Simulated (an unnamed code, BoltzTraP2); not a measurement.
## Carriers in KRbBr2 (invented, alpha-NaFeO2 type)

How do electrons and holes move in KRbBr2 (invented, alpha-NaFeO2 type)? Find the band edges, their curvature and the transport coefficients against doping.

Main program and level: unnamed code; DFT PBE, scalar-relativistic, plane waves, PAW.

**1. Set-up**

It takes space group R-3m (No. 166, trigonal). Conventional cell: a = 4.822 Å, b = 4.822 Å, c = 23.625 Å, α = 90.00°, β = 90.00°, γ = 120.00°. Nearest to K lie 6 Br at 3.41 Å. Nearest to Rb lie 6 Br at 3.41 Å. Nearest to Br lie 3 K at 3.41 Å and 3 Rb at 3.41 Å. Farther neighbours and most contacts between anions are not listed.

Structure file:

```cif
data_structure
_symmetry_space_group_name_H-M 'R-3m:H'
_symmetry_Int_Tables_number 166
_cell_length_a 4.8225
_cell_length_b 4.8225
_cell_length_c 23.6252
_cell_angle_alpha 90.000
_cell_angle_beta 90.000
_cell_angle_gamma 120.000
_cell_volume 475.82
loop_
_atom_site_label
_atom_site_type_symbol
_atom_site_symmetry_multiplicity
_atom_site_Wyckoff_symbol
_atom_site_fract_x
_atom_site_fract_y
_atom_site_fract_z
_atom_site_occupancy
K1 K 3 a 0.00000 0.00000 0.00000 1
Rb1 Rb 3 b 0.66667 0.33333 0.83333 1
Br1 Br 6 c 0.33333 0.66667 0.91667 1
```

**2. A first look on a coarse mesh**

A cheap first run: it tells metal from semiconductor and sets the mesh and the occupations of what follows.

input.yaml reads:

```yaml
crystal:
  lattice:
    - [2.411234, 1.392127, 7.875058]
    - [-2.411234, 1.392127, 7.875058]
    - [0.0, -2.784253, 7.875058]
  atoms:
    - { symbol: K, position: [1.0, 0.0, 0.0] }
    - { symbol: Rb, position: [0.5, 0.5, 0.5] }
    - { symbol: Br, position: [0.25, 0.25, 0.25] }
    - { symbol: Br, position: [0.75, 0.75, 0.75] }
kpoints:
  mp_grid: { grid: [6, 6, 6] }
hamiltonian:
  xc: pbe
scf:
  occupations: { method: gaussian, width: 0.1 }
output:
  forces: true
  stress: true
  eigenvalues: true
```

On the command line:

```console
$ dft run input.yaml --threads 2 --pin off --max-ram 5120MiB --backend cpu --events-out ev --progress --plain --runs-dir out
```

Numbers of over 12 decimals in the logs are rounded to 6 here.

The program printed:

```text
basis.fft_grid_basis auto: the FFT boxes are laid along the combinations [[1, 0, -1], [0, 1, -1], [0, 0, 1]] of the cell's own vectors, 4.822, 4.822 and 8.353 Å long. The dense box has 36×36×60 points. Along the cell's own vectors, as sized, it would have 60×60×60, 2.78 times as many. Of the 12 symmetry operations that the crystal satisfies within crystal.symmetry.tolerance (time reversal apart; of a slab, those that [...]
Engine: dft, aarch64-unknown-linux-gnu
Pseudopotentials: kind: paw
Pseudopotential: K, paw, valence charge 9, recommended cutoff 420 eV (normal), K.paw
Pseudopotential: Rb, paw, valence charge 9, recommended cutoff 420 eV (normal), Rb.paw
Pseudopotential: Br, paw, valence charge 7, recommended cutoff 420 eV (normal), Br.paw
Functional definition: PBE
  parameter kappa = 0.804
  parameter beta = 0.066725
  exchange = pbe_x(kappa = kappa, mu = beta*pi^2/3)
  correlation = pbe_c(beta = beta)
Crystal: 4 atoms, lattice volume = 158.607 Å³
Basis set: ecut = 420 eV, 3009 PW (Γ), FFT grids on a1−a3, a2−a3, a3, exchange–correlation on 72×72×120 points (8 copies of the dense FFT grid, shifted against one another)
Bands: 20, of which v1, the nominal top of the filled ones, is band 16 counted from 1 (15 counted from 0)
Symmetry: 12 space group operations
Space group: R-3m (ITA 166), of the structure as read, at distance tolerance 5.4e-5 Å
k-points: 32 of 216
Non-local potential: K, projectors of the file, l = 0: 3, l = 1: 2, l = 2: 2
Non-local potential: Rb, projectors of the file, l = 0: 3, l = 1: 2, l = 2: 2
Non-local potential: Br, projectors of the file, l = 0: 2, l = 1: 2, l = 2: 2
PAW form: soft (Blöchl's): semilocal exchange-correlation on the pseudo side does not see the compensation charge
PAW one-centre angular grid: K, 110 points (default); XC on 64 Gauss nodes
PAW one-centre angular grid: Rb, 110 points (default); XC on 64 Gauss nodes
PAW one-centre angular grid: Br, 110 points (default); XC on 64 Gauss nodes
Initial density: superposition of atomic densities (neutral atoms: chi_scale 0, normalization atom), corrected by the library's trained network
Initial wavefunctions: pseudopotential atomic-orbital guess
Functional: x = pbe(κ = 0.804, μ = 0.219515), c = pbe(β = 0.066725)
SCF iter   1: F=—  HF=-10378.543569 eV  |F-HF|=—  |Δ(HF+E_count)|=         —  Δρ=2.18e-4  dr2=1.71e-4  ethr=1.77e-3  ⟨swp⟩=9.1  Hψ=3782  notcnv=0
preconditioner: auto → Resta (q_TF=auto, 2.089 Å⁻¹)  ε∞=2.4  [insulator: Δε(μ)=4.282 eV  Ē_g=12.967 eV  σ=0.100 eV  W_gap=1.00  n_scr=28 (ndim 8)  ℏωp=15.6 eV  f_vac=0.081  D(μ)=0.00/eV (n_scr^D=0)  ε∞_Penn≈2.4]
SCF iter   2: F=—  HF=-10378.543162 eV  |F-HF|=—  |Δ(HF+E_count)|=   4.07e-4  Δρ=1.58e-4  dr2=7.11e-5  ethr=5.35e-7  ⟨swp⟩=3.0  Hψ=1845  notcnv=0
SCF iter   3: F=—  HF=-10378.543181 eV  |F-HF|=—  |Δ(HF+E_count)|=   1.94e-5  Δρ=7.30e-5  dr2=9.61e-6  ethr=2.22e-7  ⟨swp⟩=2.0  Hψ=1088  notcnv=0
SCF iter   4: F=—  HF=-10378.543180 eV  |F-HF|=—  |Δ(HF+E_count)|=   9.28e-7  Δρ=2.57e-5  dr2=1.05e-6  ethr=3.00e-8  ⟨swp⟩=2.0  Hψ=832  notcnv=0
iter 5 did not close the SCF: its close was put off for the readings that it lacked (scf_convergence_deferred on its scf_iter line)
SCF iter   5: F=-10378.543181 eV  HF=-10378.543181 eV  |F-HF|=1.67e-8  |Δ(HF+E_count)|=   5.25e-7  Δρ=2.44e-6  dr2=1.28e-8  ethr=3.29e-9  ⟨swp⟩=2.0  Hψ=1088  notcnv=0
SCF iter   6: F=-10378.543181 eV  HF=-10378.543181 eV  |F-HF|=1.62e-9  |Δ(HF+E_count)|=   2.13e-8  Δρ=5.10e-7  dr2=4.97e-10  ethr=3.99e-11  ⟨swp⟩=3.7  Hψ=2922  notcnv=0
SCF 1 converged in 6 iterations: F = -10378.543181 eV  dr2 = 4.97e-10
  greatest PAW one-centre occupation: 0.987 electrons in one spin orbital (limit 2), on the K atom at site 0 (counted from 0), in its partial waves of l = 0
SCF converged after 6 iterations
Free energy (F): -10378.543181 eV
Harris-Foulkes:  -10378.543181 eV  (|F-HF|=1.62e-9)
Internal energy: -10378.543181 eV  (E = F + TS)
E sigma→0 (E₀):  -10378.543181 eV
Fermi energy:    3.028980 eV
--- Per-component energies (eV) ---
  E_band       = -249.936030
  E_kinetic    = 715.007060
  E_local      = -1672.573170  (includes V_loc(G=0)·N_el)
  E_nonlocal   = 326.137777
  E_hartree    = 490.761010
  E_xc         = -796.597892
  E_vxc        = -511.208599  (∫ρ·V_xc dr)
  E_paw        = -7892.918255  (= ΣΔE_a)
  E_vpaw       = -88.820887  (= ΣTr[D̂ρ^β])
  E_aug_tail   = -0.000004  (compensation charges beyond the density's cutoff)
  E_ewald      = -1548.359708
  E_smearing   = -0.000000  (= −TS)
  E_closure    = 0.000000  (closes the sum)
  Σ components = -10378.543181   (vs F -10378.543181, Δ=0.00e0)
--- Forces (eV/Å), atoms counted from 1 ---
  atom   1  K     -0.00000000     0.00000000    -0.00000000
  atom   2  Rb     0.00000000     0.00000000     0.00000000
  atom   3  Br     0.00000000     0.00000000     0.20912620
  atom   4  Br     0.00000000    -0.00000000    -0.20912620
  max |Σ_I F_I| component: 2.10e-30 eV/Å
--- Stress (GPa, compression-positive) ---
        0.318120       0.000000       0.000000
        0.000000       0.318120      -0.000000
        0.000000      -0.000000       0.315130
  P = ⅓ Tr σ = 0.3171 GPa (3.171 kbar)
--- Band table (eV; the first three rows and the last of 32) ---
  k-point 0: bands = [... 12 lower, 0.5678, 0.8818, 0.8826, 0.8826, 5.1730, 7.4871, 8.2961, 8.3077]
  k-point 1: bands = [... 12 lower, 0.5682, 0.5899, 0.8178, 0.8287, 5.7311, 7.6596, 7.9935, 8.5209]
  k-point 2: bands = [... 12 lower, 0.4381, 0.5698, 0.6699, 0.7249, 6.8359, 7.5331, 7.7681, 8.6768]
  k-point 31: bands = [... 12 lower, 0.6920, 0.6920, 0.7466, 0.7466, 6.3929, 6.3936, 8.0755, 8.2362]
```

The job ended after 2.8 s (2 threads of Arm Neoverse V2, shared host; peak memory 0.42 GiB).

Numbers from this step:

```yaml
free_energy: -10378.5432 eV
pressure: 0.3171 GPa
energy_per_atom: -2594.6358 eV
volume_per_atom: 39.65 Å³
vbm_k: 0, 0, 0
cbm_k: 0, 0, 0
gap_on_the_ground_state_mesh: 4.290 eV
direct_gap_on_the_ground_state_mesh: 4.290 eV
```

Force by atom:

```tsv
atom	x (eV/Å)	y (eV/Å)	z (eV/Å)	size
K1	0.000	0.000	0.000	0.000
Rb2	0.000	0.000	0.000	0.000
Br3	0.000	0.000	0.209	0.209
Br4	0.000	0.000	-0.209	0.209
```

The cell starts near rest (0.3 GPa), and the mesh shows a gap of 4.29 eV.

**3. Relaxing the structure**

Gaps and masses hang on the geometry, which is therefore relaxed at this level first.

input.yaml: that of step 2 with these lines changed.

```diff
@@ -15,3 +15,3 @@
 scf:
-  occupations: { method: gaussian, width: 0.1 }
+  occupations: { method: gaussian, width: 0.02 }
 output:
@@ -20 +20,6 @@
   eigenvalues: true
+relax:
+  adjacent_minimum: "off"
+  f_tol: 0.005
+  max_steps: 80
+  cell: { stress_tol: 0.05 }
```

The program printed:

```text
[...]
Crystal: 4 atoms, lattice volume = 158.607 Å³
Basis set: ecut = 420 eV, 3009 PW (Γ), FFT grids on a1−a3, a2−a3, a3, exchange–correlation on 72×72×120 points (8 copies of the dense FFT grid, shifted against one another)
Bands: 20, of which v1, the nominal top of the filled ones, is band 16 counted from 1 (15 counted from 0)
Symmetry: 12 space group operations
[...]
k-points: 32 of 216
[...]
SCF iter   1: F=—  HF=-10378.543568 eV  |F-HF|=—  |Δ(HF+E_count)|=         —  Δρ=2.17e-4  dr2=1.71e-4  ethr=1.77e-3  ⟨swp⟩=10.4  Hψ=4044  notcnv=0
[...]
SCF iter   6: F=-10378.543181 eV  HF=-10378.543181 eV  |F-HF|=1.61e-9  |Δ(HF+E_count)|=   2.12e-8  Δρ=5.04e-7  dr2=4.83e-10  ethr=3.80e-11  ⟨swp⟩=2.3  Hψ=2383  notcnv=0
SCF 1 converged in 6 iterations: F = -10378.543181 eV  dr2 = 4.83e-10
[...]
relax step   1: F+E_penalty+E_count = -10378.54318066 eV  Δ(F+E_penalty+E_count) = +0.000e0 eV  max|allowed force component| = 2.091e-1 eV/Å  Δτ_max = 0.0000 Å  P = +0.317 GPa  Ω = 158.607 Å³  (6 SCF iters, dr2 threshold 1.00e-7 eV, accepted)
Crystal: 4 atoms, lattice volume = 160.340 Å³
Basis set: ecut = 420 eV, 3039 PW (Γ), FFT grids on a1−a3, a2−a3, a3, exchange–correlation on 72×72×120 points (8 copies of the dense FFT grid, shifted against one another)
[...]
iter 1 solved again at ethr=1.14e-5 eV; its pass at ethr=3.10e-3 eV (dr2=3.64e-3 eV) is discarded
[...]
SCF iter   5: F=-10378.563118 eV  HF=-10378.563117 eV  |F-HF|=9.24e-8  |Δ(HF+E_count)|=   9.92e-7  Δρ=4.47e-6  dr2=3.60e-8  ethr=1.25e-9  ⟨swp⟩=7.5  Hψ=3390  notcnv=0
SCF 2 converged in 5 iterations: F = -10378.563118 eV  dr2 = 3.60e-8
relax step   2: F+E_penalty+E_count = -10378.56311756 eV  Δ(F+E_penalty+E_count) = -1.994e-2 eV  max|allowed force component| = 5.042e-2 eV/Å  Δτ_max = 0.0686 Å  P = +0.107 GPa  Ω = 160.340 Å³  energy of the carried Pulay correction = -5.039e-5 eV  (5 SCF iters, dr2 threshold 4.00e-7 eV, accepted)
Crystal: 4 atoms, lattice volume = 161.177 Å³
Basis set: ecut = 420 eV, 3159 PW (Γ), FFT grids on a1−a3, a2−a3, a3, exchange–correlation on 72×72×120 points (8 copies of the dense FFT grid, shifted against one another)
[...]
SCF iter   4: F=-10378.564583 eV  HF=-10378.564583 eV  |F-HF|=1.40e-7  |Δ(HF+E_count)|=   3.15e-7  Δρ=7.00e-6  dr2=7.38e-8  ethr=4.97e-10  ⟨swp⟩=5.9  Hψ=3827  notcnv=0
SCF 3 converged in 4 iterations: F = -10378.564583 eV  dr2 = 7.38e-8
relax step   3: F+E_penalty+E_count = -10378.56458283 eV  Δ(F+E_penalty+E_count) = -1.465e-3 eV  max|allowed force component| = 2.040e-4 eV/Å  Δτ_max = 0.0222 Å  P = +0.028 GPa  Ω = 161.177 Å³  energy of the carried Pulay correction = -7.454e-5 eV  (4 SCF iters, dr2 threshold 1.59e-7 eV, accepted)
[...]
SCF iter   1: F=—  HF=-10378.564661 eV  |F-HF|=—  |Δ(HF+E_count)|=         —  Δρ=1.02e-5  dr2=9.20e-8  ethr=1.52e-6  ⟨swp⟩=3.5  Hψ=5894  notcnv=0
eigensolver tolerance schedule: the retry pair's looser diagonalisation over-reported the residual by 5272.79 of it (diagonalisation noise at an unbounded share of the residual, at the tolerance the schedule requests for it); recorded, not acted on — ethr = c·dr2/N_el stays at c = 1.0e-1
[...]
SCF iter   2: F=—  HF=-10378.564657 eV  |F-HF|=—  |Δ(HF+E_count)|=   4.13e-6  Δρ=5.84e-6  dr2=3.20e-8  ethr=2.87e-10  ⟨swp⟩=3.9  Hψ=1825  notcnv=0
[...]
SCF iter   5: F=-10378.564658 eV  HF=-10378.564658 eV  |F-HF|=4.55e-11  |Δ(HF+E_count)|=   2.14e-9  Δρ=7.43e-8  dr2=9.32e-12  ethr=1.00e-12  ⟨swp⟩=4.1  Hψ=3156  notcnv=0
SCF 4 converged in 5 iterations: F = -10378.564658 eV  dr2 = 9.32e-12
relax step   4: F+E_penalty+E_count = -10378.56465751 eV  Δ(F+E_penalty+E_count) = -7.468e-5 eV  max|allowed force component| = 1.992e-4 eV/Å  Δτ_max = 0.0000 Å  P = +0.028 GPa  Ω = 161.177 Å³  stress off target by 3.44e-2 GPa  SCF on the basis re-selected at this cell (its energy is not comparable with the rows above)  (5 SCF iters)
basis re-selected at this cell: Δ(F+E_penalty+E_count) = -7.468e-5 eV, ΔP = -0.000 GPa vs the last step (what re-selecting the basis moved, of the pressure what is left beyond the Pulay correction that the steps carried, after the strain that the cell walked since its last selection, with what the two solves' SCF thresholds leave and, on support functions, any second-order correction that the steps lacked; it is no m [...]
SCF converged after 5 iterations
Free energy (F): -10378.564658 eV
[...]
Internal energy: -10378.564658 eV  (E = F + TS)
E sigma→0 (E₀):  -10378.564658 eV
Fermi energy:    2.912315 eV
[...]
--- Forces (eV/Å), atoms counted from 1 ---
  atom   1  K     -0.00000000     0.00000000    -0.00000000
  atom   2  Rb    -0.00000000     0.00000000     0.00000000
  atom   3  Br     0.00000000     0.00000000     0.00019923
  atom   4  Br    -0.00000000    -0.00000000    -0.00019923
  max |Σ_I F_I| component: 2.89e-19 eV/Å
--- Stress (GPa, compression-positive) ---
        0.024732       0.000000      -0.000000
        0.000000       0.024732       0.000000
       -0.000000       0.000000       0.034435
  P = ⅓ Tr σ = 0.0280 GPa (0.280 kbar)
--- Band table (eV; the first three rows and the last of 32) ---
  k-point 0: bands = [... 12 lower, 0.4878, 0.7861, 0.7861, 0.7933, 5.0313, 7.3444, 8.0127, 8.1981]
  k-point 1: bands = [... 12 lower, 0.4859, 0.4999, 0.7277, 0.7334, 5.5822, 7.5043, 7.8873, 8.2506]
  k-point 2: bands = [... 12 lower, 0.3330, 0.4842, 0.5898, 0.6304, 6.6954, 7.3240, 7.7385, 8.5379]
  k-point 31: bands = [... 12 lower, 0.6226, 0.6226, 0.6403, 0.6403, 6.1750, 6.3044, 7.7259, 8.3547]
--- Relaxed structure (3 steps of the walk, 3 accepted, 1 SCFs on fresh bases) ---
  F+E_penalty+E_count = -10378.56465751 eV   max|allowed force component| = 1.992e-4 eV/Å   (the final SCF, on the basis selected at the relaxed cell)
  cell:  # Å, volume = 161.1771 Å³
    - [2.423432, 1.399169, 7.922300]
    - [-2.423432, 1.399169, 7.922300]
    - [0, -2.798338, 7.922300]
  atoms:
    - { symbol: K, position: [1.0, 0.0, 0.0] }
    - { symbol: Rb, position: [0.500000, 0.500000, 0.5] }
    - { symbol: Br, position: [0.253845, 0.253845, 0.253845] }
    - { symbol: Br, position: [0.746155, 0.746155, 0.746155] }
```

Run time: 10 s. Hardware: 2 threads; peak memory 0.46 GiB.

The steps of the relaxation:

```tsv
step	energy less that of the first step (eV)	largest force component (eV/Å)	pressure (GPa)	volume (Å³)
1	0.0000	0.2091	0.32	158.61
2	-0.0199	0.0504	0.11	160.34
3	-0.0214	0.0002	0.03	161.18
4*	-0.0215	0.0002	0.03	161.18
```

Relaxation steps marked * repeat the geometry before them on a plane-wave basis chosen anew for their cell, so energy and pressure can jump there.

The run keeps the 12 symmetry operations that it works with, so distortions that break them were not tested.

```tsv
conventional cell, symmetrised	before	after	change
a (Å)	4.822	4.847	+0.5 %
b (Å)	4.822	4.847	+0.5 %
c (Å)	23.625	23.767	+0.6 %
volume (Å³/atom)	39.65	40.29	+1.6 %
```

The atoms that moved most (Å, as changes of fractional coordinates times the final cell):

```tsv
atom	dx	dy	dz	length
Br4	0.000	0.000	-0.091	0.091
Br3	0.000	0.000	0.091	0.091
```

The relaxed structure:

```cif
data_structure
_symmetry_space_group_name_H-M 'P 1'
_symmetry_Int_Tables_number 1
_cell_length_a 8.4020
_cell_length_b 8.4020
_cell_length_c 8.4020
_cell_angle_alpha 33.529
_cell_angle_beta 33.529
_cell_angle_gamma 33.529
_cell_volume 161.18
loop_
_atom_site_label
_atom_site_type_symbol
_atom_site_fract_x
_atom_site_fract_y
_atom_site_fract_z
_atom_site_occupancy
K1 K 0.00000 0.00000 0.00000 1
Rb2 Rb 0.50000 0.50000 0.50000 1
Br3 Br 0.25384 0.25384 0.25384 1
Br4 Br 0.74616 0.74616 0.74616 1
```

This step gave:

- free energy: -10378.5647 eV
- pressure: 0.02797 GPa
- energy per atom: -2594.6412 eV
- volume per atom: 40.29 Å³
- gap on the ground-state mesh: 4.238 eV
- direct gap on the ground-state mesh: 4.238 eV

The relaxation ends with a largest force component of 2.0e-4 eV/Å and a pressure of 0.03 GPa.

**4. Tighter thresholds**

The runs that follow take small differences, which need a base closer to rest than an ordinary relaxation gives.

input.yaml reads:

```yaml
crystal:
  lattice:
    - [2.4234317073, 1.3991691162, 7.9222997444]
    - [-2.4234317073, 1.3991691162, 7.9222997444]
    - [0.0, -2.7983377295, 7.9222998332]
  atoms:
    - { symbol: K, position: [1.0, 0.0, 0.0] }
    - { symbol: Rb, position: [0.5, 0.5, 0.5] }
    - { symbol: Br, position: [0.2538448734, 0.2538448734, 0.2538448734] }
    - { symbol: Br, position: [0.7461551266, 0.7461551266, 0.7461551266] }
kpoints:
  mp_grid: { grid: [6, 6, 6] }
hamiltonian:
  xc: pbe
scf:
  occupations: { method: fixed }
output:
  forces: true
  stress: true
  eigenvalues: true
relax:
  adjacent_minimum: "off"
  f_tol: 0.001
  max_steps: 60
  cell: { stress_tol: 0.01 }
```

The program printed:

```text
[...]
Crystal: 4 atoms, lattice volume = 161.177 Å³
Basis set: ecut = 420 eV, 3159 PW (Γ), FFT grids on a1−a3, a2−a3, a3, exchange–correlation on 72×72×120 points (8 copies of the dense FFT grid, shifted against one another)
Bands: 20, of which v1, the nominal top of the filled ones, is band 16 counted from 1 (15 counted from 0)
Symmetry: 12 space group operations
[...]
cell:  # Å, volume = 161.5389 Å³
    - [2.424635, 1.399864, 7.932201]
    - [-2.424635, 1.399864, 7.932201]
    - [0, -2.799727, 7.932201]
  atoms:
    - { symbol: K, position: [1.0, 1.1102230246251565e-16, 5.551115123125783e-17] }
    - { symbol: Rb, position: [0.500000, 0.500000, 0.500000] }
    - { symbol: Br, position: [0.253833, 0.253833, 0.253833] }
    - { symbol: Br, position: [0.746167, 0.746167, 0.746167] }
[key lines of the parts left out:]
SCF converged after 8 iterations
Free energy (F): -10378.564691 eV
Fermi energy:    0.778308 eV
P = ⅓ Tr σ = -0.0004 GPa (-0.004 kbar)
```

The job ended after 10 s (2 threads; peak memory 0.45 GiB).

Relaxation path:

```tsv
step	energy less that of the first step (eV)	largest force component (eV/Å)	pressure (GPa)	volume (Å³)
1	0.0000	0.0002	0.03	161.18
2	0.0000	0.0001	0.02	161.33
3	0.0000	0.0002	0.00	161.54
4*	0.0000	0.0002	0.00	161.54
```

Relaxation steps marked * repeat the geometry before them on a plane-wave basis chosen anew for their cell, so energy and pressure can jump there.

The run keeps the 12 symmetry operations that it works with, so distortions that break them were not tested.

```tsv
conventional cell, symmetrised	before	after	change
a (Å)	4.847	4.849	+0.0 %
b (Å)	4.847	4.849	+0.0 %
c (Å)	23.767	23.797	+0.1 %
volume (Å³/atom)	40.29	40.38	+0.2 %
```

Numbers from this step:

| Quantity | Value |
| --- | --- |
| pressure | -4.46e-4 GPa |
| volume per atom | 40.38 Å³ |
| gap on the ground-state mesh | 4.233 eV |
| direct gap on the ground-state mesh | 4.233 eV |

The cell grew by 0.2 % in volume.

(Continued in part 2 of 3.)

[Launcher and loader lines and one remark on files are left out of these logs.]

[Logs are printed without paths, hosts, clocks, repeated set-up lines and the standing remarks that a program may print on its own settings, such as how far it seeks lower states.]

[Hosts, paths, dates, database ids (printed as entryN), source tags and the programs' standing remarks are cut or masked in the printed files.]
